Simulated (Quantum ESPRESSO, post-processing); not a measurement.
# AlAs, zinc blende or diamond type, strained in the (001) plane: a series in biaxial strain in the plane, part 6 of 6

Aim: how the results for AlAs, zinc blende or diamond type, strained in the (001) plane change with biaxial strain in the plane.

Quantum ESPRESSO 7.5; plane-wave DFT, PBE, GBRV ultrasoft pseudopotentials.

So far. Step 9 (Relaxing cell and ions, 3 %):  The last row is no step: it is a fresh SCF in the final cell with a new plane-wave basis, +0 meV from the row before.

## 12. Variable-cell relaxation, 4 %

File m8.relax.in:

```
&control
  prefix = 'm8.relax'
  outdir = './out'
  pseudo_dir = './pseudo'
  nstep = 40
  forc_conv_thr = 0.001
  calculation = 'vc-relax'
/
&system
  ibrav = 0
  nat = 4
  ntyp = 2
  ecutwfc = 50
  ecutrho = 250
  occupations = 'fixed'
/
&electrons
  conv_thr = 1e-10
  mixing_beta = 0.6
  electron_maxstep = 120
/
&ions
/
&cell
  cell_dofree = 'z'
  press_conv_thr = 0.3
/
ATOMIC_SPECIES
  Al  26.9815  al_pbe_v1.uspp.F.UPF
  As  74.9216  as_pbe_v1.uspp.F.UPF
CELL_PARAMETERS angstrom
  4.21945120584000 0.00000000000000 0.00000000000000
  0.00000000000000 4.21945120584000 0.00000000000000
  0.00000000000000 0.00000000000000 5.72685275400000
ATOMIC_POSITIONS crystal
  Al  0.000000000000 0.000000000000 0.000000000000
  As  0.500000000000 0.000000000000 0.249999996600
  Al  0.500000000000 0.500000000000 0.500000000000
  As  0.000000000000 0.500000000000 0.750000003400
K_POINTS automatic
  6 6 6 0 0 0
```

Launch:

```sh
> OMP_NUM_THREADS=1 mpirun -n 4 pw.x -nk 4 -in m8.relax.in > m8.relax.out
```

What it wrote:

```text
[banner, memory and clock lines left out]
Program PWSCF v.7.5 starts
[...]
Message from routine setup:
[...]
number of electrons       =        16.00
     number of Kohn-Sham states=            8
     kinetic-energy cutoff     =      50.0000  Ry
     charge density cutoff     =     250.0000  Ry
[...]
number of k points=    40
[...]
Dense  grid:    45871 G-vectors     FFT dimensions: (  45,  45,  60)
[...]
Starting wfcs are   16 randomized atomic wfcs
[...]
estimated scf accuracy    <       0.12507749 Ry
[...]
estimated scf accuracy    <       0.01064789 Ry
[...]
estimated scf accuracy    <       0.00154864 Ry
[...]
estimated scf accuracy    <       0.00022067 Ry
[...]
estimated scf accuracy    <       0.00004638 Ry
[...]
estimated scf accuracy    <       0.00003511 Ry
[...]
estimated scf accuracy    <       0.00001236 Ry
[...]
estimated scf accuracy    <       0.00000037 Ry
[...]
estimated scf accuracy    <       0.00000314 Ry
[...]
estimated scf accuracy    <       0.00000469 Ry
[...]
estimated scf accuracy    <       0.00000001 Ry
[...]
estimated scf accuracy    <       0.00000037 Ry
[...]
estimated scf accuracy    <       0.00000007 Ry
[...]
estimated scf accuracy    <          1.7E-09 Ry
[...]
estimated scf accuracy    <          1.7E-09 Ry
[...]
highest occupied level (ev):     3.9530
!    total energy              =     -94.09269945 Ry
     estimated scf accuracy    <          3.4E-12 Ry
[...]
one-electron contribution =       6.24707014 Ry
     hartree contribution      =       3.56624682 Ry
     xc contribution           =     -71.54311040 Ry
     ewald contribution        =     -32.36290601 Ry
     convergence has been achieved in  16 iterations
[...]
Total force =     0.000001     Total SCF correction =     0.000001
[...]
estimated scf accuracy    <       0.00000475 Ry
[...]
estimated scf accuracy    <       0.00000059 Ry
[...]
estimated scf accuracy    <       0.00000002 Ry
[...]
estimated scf accuracy    <          1.3E-09 Ry
[...]
estimated scf accuracy    <          1.0E-10 Ry
[...]
highest occupied level (ev):     4.0136
!    total energy              =     -94.09342386 Ry
     estimated scf accuracy    <          1.0E-11 Ry
[...]
one-electron contribution =       6.33200940 Ry
     hartree contribution      =       3.55062480 Ry
     xc contribution           =     -71.55364099 Ry
     ewald contribution        =     -32.42241708 Ry
     convergence has been achieved in   6 iterations
[...]
Total force =     0.000000     Total SCF correction =     0.000000
[...]
WARNING: bfgs curvature condition failed, Theta= 0.921
[...]
estimated scf accuracy    <       0.00000576 Ry
[...]
estimated scf accuracy    <       0.00000072 Ry
[...]
estimated scf accuracy    <       0.00000002 Ry
[...]
estimated scf accuracy    <          1.5E-09 Ry
[...]
estimated scf accuracy    <          1.3E-10 Ry
[...]
estimated scf accuracy    <          9.8E-12 Ry
[...]
highest occupied level (ev):     4.0809
!    total energy              =     -94.09410266 Ry
     estimated scf accuracy    <          3.0E-13 Ry
[...]
one-electron contribution =       6.42667600 Ry
     hartree contribution      =       3.53315937 Ry
     xc contribution           =     -71.56527276 Ry
     ewald contribution        =     -32.48866527 Ry
     convergence has been achieved in   7 iterations
[...]
Total force =     0.000000     Total SCF correction =     0.000000
[...]
estimated scf accuracy    <       0.00001301 Ry
[...]
estimated scf accuracy    <       0.00000165 Ry
[...]
estimated scf accuracy    <       0.00000006 Ry
[...]
estimated scf accuracy    <          4.8E-09 Ry
[...]
estimated scf accuracy    <          3.2E-10 Ry
[...]
estimated scf accuracy    <          1.5E-11 Ry
[...]
estimated scf accuracy    <          1.6E-12 Ry
[...]
highest occupied level (ev):     4.1828
!    total energy              =     -94.09488686 Ry
     estimated scf accuracy    <          3.6E-14 Ry
[...]
one-electron contribution =       6.57113821 Ry
     hartree contribution      =       3.50640362 Ry
     xc contribution           =     -71.58281746 Ry
     ewald contribution        =     -32.58961123 Ry
     convergence has been achieved in   8 iterations
[...]
Total force =     0.000000     Total SCF correction =     0.000000
[...]
estimated scf accuracy    <       0.00002854 Ry
[...]
estimated scf accuracy    <       0.00000380 Ry
[...]
estimated scf accuracy    <       0.00000013 Ry
[...]
estimated scf accuracy    <          8.5E-09 Ry
[...]
estimated scf accuracy    <          6.2E-10 Ry
[...]
estimated scf accuracy    <          6.8E-11 Ry
[...]
estimated scf accuracy    <          1.3E-11 Ry
[...]
highest occupied level (ev):     4.3384
!    total energy              =     -94.09553048 Ry
     estimated scf accuracy    <          3.2E-13 Ry
[...]
one-electron contribution =       6.79350433 Ry
     hartree contribution      =       3.46497823 Ry
     xc contribution           =     -71.60934707 Ry
     ewald contribution        =     -32.74466597 Ry
     convergence has been achieved in   8 iterations
[...]
Total force =     0.000000     Total SCF correction =     0.000000
[...]
estimated scf accuracy    <       0.00000736 Ry
[...]
estimated scf accuracy    <       0.00000095 Ry
[...]
estimated scf accuracy    <       0.00000003 Ry
[...]
estimated scf accuracy    <          2.7E-09 Ry
[...]
estimated scf accuracy    <          2.0E-10 Ry
[...]
estimated scf accuracy    <          2.4E-11 Ry
[...]
highest occupied level (ev):     4.4173
!    total energy              =     -94.09560989 Ry
     estimated scf accuracy    <          7.8E-13 Ry
[...]
one-electron contribution =       6.90716820 Ry
     hartree contribution      =       3.44369722 Ry
     xc contribution           =     -71.62269219 Ry
     ewald contribution        =     -32.82378312 Ry
     convergence has been achieved in   7 iterations
[...]
Total force =     0.000000     Total SCF correction =     0.000000
[...]
number of electrons       =        16.00
     number of Kohn-Sham states=            8
     kinetic-energy cutoff     =      50.0000  Ry
     charge density cutoff     =     250.0000  Ry
[...]
number of k points=    40
[...]
Dense  grid:    43997 G-vectors     FFT dimensions: (  45,  45,  54)
[...]
Starting wfcs are   16 randomized atomic wfcs
[...]
estimated scf accuracy    <       0.12898032 Ry
[...]
estimated scf accuracy    <       0.00996519 Ry
[...]
estimated scf accuracy    <       0.00129200 Ry
[...]
estimated scf accuracy    <       0.00017690 Ry
[...]
estimated scf accuracy    <       0.00005551 Ry
[...]
estimated scf accuracy    <       0.00009237 Ry
[...]
estimated scf accuracy    <       0.00000774 Ry
[...]
estimated scf accuracy    <       0.00000153 Ry
[...]
estimated scf accuracy    <       0.00000088 Ry
[...]
estimated scf accuracy    <       0.00000009 Ry
[...]
estimated scf accuracy    <       0.00000007 Ry
[...]
estimated scf accuracy    <       0.00000005 Ry
[...]
estimated scf accuracy    <          7.1E-09 Ry
[...]
estimated scf accuracy    <          2.4E-09 Ry
[...]
estimated scf accuracy    <          4.1E-09 Ry
[...]
estimated scf accuracy    <          2.1E-09 Ry
[...]
estimated scf accuracy    <          2.1E-09 Ry
[...]
estimated scf accuracy    <          1.3E-10 Ry
[...]
estimated scf accuracy    <          3.6E-11 Ry
[...]
estimated scf accuracy    <          2.7E-11 Ry
[...]
estimated scf accuracy    <          3.2E-11 Ry
[...]
estimated scf accuracy    <          3.3E-11 Ry
[...]
estimated scf accuracy    <          3.3E-11 Ry
[...]
estimated scf accuracy    <          3.7E-12 Ry
[...]
estimated scf accuracy    <          1.5E-12 Ry
[...]
estimated scf accuracy    <          2.1E-12 Ry
[...]
estimated scf accuracy    <          2.2E-12 Ry
[...]
estimated scf accuracy    <          2.0E-12 Ry
[...]
estimated scf accuracy    <          2.0E-12 Ry
[...]
estimated scf accuracy    <          5.4E-12 Ry
[...]
estimated scf accuracy    <          5.4E-12 Ry
[...]
estimated scf accuracy    <          7.6E-12 Ry
[...]
highest occupied level (ev):     4.4174
!    total energy              =     -94.09559208 Ry
     estimated scf accuracy    <          1.9E-13 Ry
[...]
one-electron contribution =       6.90736602 Ry
     hartree contribution      =       3.44370679 Ry
     xc contribution           =     -71.62288176 Ry
     ewald contribution        =     -32.82378312 Ry
     convergence has been achieved in  33 iterations
[...]
Total force =     0.000000     Total SCF correction =     0.000000
[...]
```

Wall time 73 s (4 MPI ranks of Arm Neoverse V1, shared host); peak memory 0.43 GiB.

The steps of the relaxation:

| step | energy less that of the first step (eV) | largest force (eV/Å) | volume (Å³) |
| --- | --- | --- | --- |
| 1 | 0.0000 | 0.0000 | 101.96 |
| 2 | -0.0099 | 0.0000 | 101.42 |
| 3 | -0.0191 | 0.0000 | 100.82 |
| 4 | -0.0298 | 0.0000 | 99.93 |
| 5 | -0.0385 | 0.0000 | 98.59 |
| 6 | -0.0396 | 0.0000 | 97.92 |
| 7 | -0.0394 | 0.0000 | 97.92 |

| conventional cell, symmetrised | before | after | change |
| --- | --- | --- | --- |
| a (Å) | 4.219 | 4.219 | +0.0 % |
| b (Å) | 4.219 | 4.219 | +0.0 % |
| c (Å) | 5.727 | 5.500 | -4.0 % |
| volume (Å³/atom) | 25.49 | 24.48 | -4.0 % |

 The last row is no step: it is a fresh SCF in the final cell with a new plane-wave basis, +0 meV from the row before.

This step gave:

```
free energy                    : -1280.2358 eV
valence top, on the run's zero : 4.417 eV
```

## 13. Self-consistent run, 4 %

File m8.scf.in:

```
&control
  prefix = 'm8.scf'
  outdir = './out'
  pseudo_dir = './pseudo'
  calculation = 'scf'
  tprnfor = .true.
/
&system
  ibrav = 0
  nat = 4
  ntyp = 2
  ecutwfc = 40
  ecutrho = 200
  occupations = 'fixed'
  nbnd = 12
/
&electrons
  conv_thr = 1e-09
  mixing_beta = 0.6
  electron_maxstep = 120
/
ATOMIC_SPECIES
  Al  26.9815  al_pbe_v1.uspp.F.UPF
  As  74.9216  as_pbe_v1.uspp.F.UPF
CELL_PARAMETERS angstrom
  4.21945120600000 0.00000000000000 0.00000000000000
  0.00000000000000 4.21945120600000 0.00000000000000
  0.00000000000000 0.00000000000000 5.50007637400000
ATOMIC_POSITIONS crystal
  Al  0.000000000000 0.000000000000 0.000000000000
  As  0.500000000000 0.000000000000 0.250000239700
  Al  0.500000000000 0.500000000000 0.500000000000
  As  0.000000000000 0.500000000000 0.749999760300
K_POINTS automatic
  6 6 6 0 0 0
```

Launch:

```sh
> OMP_NUM_THREADS=1 mpirun -n 4 pw.x -nk 4 -in m8.scf.in > m8.scf.out
```

What it wrote:

```text
[banner, memory and clock lines left out]
Program PWSCF v.7.5 starts
[...]
Message from routine setup:
[...]
number of electrons       =        16.00
     number of Kohn-Sham states=           12
     kinetic-energy cutoff     =      40.0000  Ry
     charge density cutoff     =     200.0000  Ry
[...]
number of k points=    40
[...]
Dense  grid:    31635 G-vectors     FFT dimensions: (  36,  36,  48)
[...]
Starting wfcs are   16 randomized atomic wfcs
[...]
estimated scf accuracy    <       0.12760754 Ry
[...]
estimated scf accuracy    <       0.01171363 Ry
[...]
estimated scf accuracy    <       0.00139190 Ry
[...]
estimated scf accuracy    <       0.00009719 Ry
[...]
estimated scf accuracy    <       0.00000912 Ry
[...]
estimated scf accuracy    <       0.00000018 Ry
[...]
estimated scf accuracy    <       0.00000008 Ry
[...]
estimated scf accuracy    <       0.00000003 Ry
[...]
highest occupied, lowest unoccupied level (ev):     4.4176    5.5254
!    total energy              =     -94.09551784 Ry
     estimated scf accuracy    <          8.5E-10 Ry
[...]
one-electron contribution =       6.90826921 Ry
     hartree contribution      =       3.44374345 Ry
     xc contribution           =     -71.62374738 Ry
     ewald contribution        =     -32.82378313 Ry
     convergence has been achieved in   9 iterations
[...]
Total force =     0.000005     Total SCF correction =     0.000012
[...]
```

It took 8 s on 4 MPI ranks; peak memory 0.34 GiB; 32 s of CPU time.

This step gave:

| Quantity | Value |
| --- | --- |
| free energy | -1280.2347 eV |
| valence top, on the run's zero | 4.418 eV |
| conduction bottom, on the run's zero | 5.525 eV |
| gap by band count | 1.108 eV |

## 14. Complex bands with pwcond.x, 4 %

File m8.cbs.in:

```
&inputcond
  outdir = './out'
  prefixl = 'm8.scf'
  band_file = 'm8.cbs'
  ikind = 0
  ewind = 4.0
  epsproj = 1e-05
  nz1 = 7
  energy0 = 3.5
  denergy = -0.1
/
3
  0.00000000 0.00000000 1.00000000
  0.50000000 0.00000000 1.00000000
  0.50000000 0.50000000 1.00000000
46
```

Launch:

```sh
> OMP_NUM_THREADS=1 mpirun -n 4 pwcond.x -in m8.cbs.in > m8.cbs.out
```

What it wrote:

```text
[banner, memory and clock lines left out]
Program PWCOND v.7.5 starts
[citation notice left out]

[...]
./out/m8.scf.save/

     IMPORTANT: XC functional enforced from input :
     Exchange-correlation= PBE
                           (   1   4   3   4   0   0   0)
     Any further DFT definition will be discarded
     Please, verify this is what you really want

     Reading collected, re-writing distributed wavefunctions

===== INPUT FILE containing the left lead =====

     GEOMETRY:

     lattice parameter (alat)  =       7.9736  a.u.
[...]
0.1910588  -0.0000000   3.4000000
  -0.3552957   0.0000000   3.4000000
   0.4977627  -0.0000000   3.4000000
[... further energies and points left out ...]
---  E-Ef =   -0.9000000  k =    0.5000000   0.5000000
---  ie =         45  ik =          3
 Nchannels of the left tip =            0
 Right moving states:
   k1(2pi/a)   k2(2pi/a)   E-Ef (eV)
 Left moving states:
   k1(2pi/a)   k2(2pi/a)   E-Ef (eV)

---  E-Ef =   -1.0000000  k =    0.5000000   0.5000000
---  ie =         46  ik =          3
 Nchannels of the left tip =            0
 Right moving states:
   k1(2pi/a)   k2(2pi/a)   E-Ef (eV)
 Left moving states:
   k1(2pi/a)   k2(2pi/a)   E-Ef (eV)

[...]
```

The job ended after 2.9 min (4 MPI ranks; peak memory 0.29 GiB; 12 min of CPU time).

K across = (0, 0) in the cell's reciprocal vectors; values within 0.0025 1/Å of each other count once, columns are sorted by size at each energy, a dash where no further value was kept. Table of Im kz of the slowest decaying states by energy, zero at the highest filled level of the SCF mesh:

| energy (eV) | decay 1 (Å⁻¹) | decay 2 (Å⁻¹) | decay 3 (Å⁻¹) |
| --- | --- | --- | --- |
| -1.00 | 0.611 | 0.738 | 1.49 |
| -0.90 | 0.603 | 0.717 | 1.48 |
| -0.80 | 0.595 | 0.694 | 1.47 |
| -0.60 | 0.583 | 0.644 | 1.46 |
| -0.50 | 0.585 | 0.61 | 1.45 |
| -0.40 | 0.58 | 1.44 | 1.52 |
| -0.30 | 0.074 | 0.563 | 1.43 |
| -0.10 | 0.171 | 0.526 | 1.41 |
| 0.00 | 0.009 | 0.2 | 0.507 |
| 0.10 | 0.045 | 0.223 | 0.486 |
| 0.20 | 0.06 | 0.242 | 0.465 |
| 0.30 | 0.069 | 0.258 | 0.442 |
| 0.50 | 0.078 | 0.284 | 0.393 |
| 0.60 | 0.078 | 0.295 | 0.365 |
| 0.70 | 0.077 | 0.304 | 0.335 |
| 0.80 | 0.072 | 0.301 | 0.312 |
| 0.90 | 0.065 | 0.261 | 0.318 |
| 1.10 | 0.036 | 0.065 | 0.177 |
| 1.20 | 0.183 | 0.332 | 1.29 |
| 1.30 | 0.163 | 0.335 | 1.28 |
| 1.40 | 0.131 | 0.338 | 1.27 |
| 1.60 | 0.34 | 1.25 | 1.32 |
| 1.70 | 0.34 | 1.25 | 1.31 |
| 1.80 | 0.339 | 1.24 | 1.30 |
| 1.90 | 0.338 | 1.23 | 1.29 |
| 2.00 | 0.336 | 1.22 | 1.28 |
| 2.20 | 0.33 | 1.20 | 1.26 |
| 2.30 | 0.326 | 1.19 | 1.25 |
| 2.40 | 0.321 | 1.18 | 1.24 |
| 2.50 | 0.316 | 1.17 | 1.23 |
| 2.60 | 0.31 | 1.16 | 1.22 |
| 2.80 | 0.011 | 0.295 | 1.14 |
| 2.90 | 0.035 | 0.286 | 1.12 |
| 3.00 | 0.038 | 0.276 | 1.11 |
| 3.10 | 0.027 | 0.265 | 1.10 |
| 3.30 | 0.24 | 1.08 | 1.14 |
| 3.40 | 0.224 | 1.07 | 1.12 |
| 3.50 | 0.207 | 1.06 | 1.11 |

## 15. The series side by side

The series in one table, energies over the lowest:

| biaxial strain in the plane | energy (eV) | gap on the mesh (eV) | peak of the slowest decay at Γ (1/Å) | energy of that peak over the valence top (eV) | peak of the slowest decay at (1/2, 0) (1/Å) |
| --- | --- | --- | --- | --- | --- |
| -4 % | 0.1105 | 1.157 | 0.133 | 0.7 | 0.188 |
| -3 % | 0.0610 | 1.248 | 0.127 | 0.7 | - |
| -2 % | 0.0267 | 1.336 | 0.121 | 0.8 | - |
| -1 % | 0.0066 | 1.42 | 0.114 | 0.8 | 0.188 |
| 0 % | 0.0000 | 1.482 | 0.107 | 0.8 | 0.187 |
| 1 % | 0.0061 | 1.379 | 0.101 | 0.8 | 0.186 |
| 2 % | 0.0239 | 1.282 | 0.093 | 0.7 | 0.184 |
| 3 % | 0.0528 | 1.192 | 0.086 | 0.6 | 0.182 |
| 4 % | 0.0921 | 1.108 | 0.078 | 0.5 | 0.179 |

## 16. The arithmetic

Within ±2 % E = 63.1 eV × ε². With E = V M ε² for equal strain along both axes, M = 63.1/94.27 Å³ × 160.2 = 107 GPa.

## 17. Outcome

| Item | Value |
| --- | --- |
| gap on the mesh, at -4 % and at 4 % | 1.16, 1.11 eV |
| peak of the slowest decay at Γ, at -4 % and at 4 % | 0.13, 0.08 1/Å |
| energy of that peak over the valence top, at -4 % and at 4 % | 0.70, 0.50 eV |
| peak of the slowest decay at (1/2, 0), at -4 % and at 4 % | 0.19, 0.18 1/Å |
| biaxial modulus, with c free | 107 GPa |

In words: The series holds 9 members (PBE, GBRV ultrasoft). From -4 % to 4 % the gap on the mesh goes from 1.16 to 1.11 eV by way of 1.48 at 0 %. Strain of either sign splits the degenerate band edges, which is one way to get a peak at zero. From -4 % to 4 % the peak of the slowest decay at Γ falls from 0.13 to 0.08 1/Å. From -4 % to 4 % the energy of that peak over the valence top goes from 0.70 to 0.50 eV by way of 0.80 at -2 %. From -4 % to 4 % the peak of the slowest decay at (1/2, 0) falls from 0.19 to 0.18 1/Å. Atoms keep their symmetric sites, so polar or tilted distortions are left out; semilocal gaps and decay constants are too small; no spin-orbit coupling; three points across.

[Logs are printed without paths, hosts, clocks, repeated set-up lines and the standing remarks that a program may print on its own settings, such as how far it seeks lower states.]

[Hosts, paths, dates, database ids (printed as entryN), source tags and the programs' standing remarks are cut or masked in the printed files.]

[Maps of the electrostatic potential energy from the unnamed code leave out the sawtooth potential of an applied field or a dipole correction, so their vacuum need not be flat; planar profiles and work functions include it.]
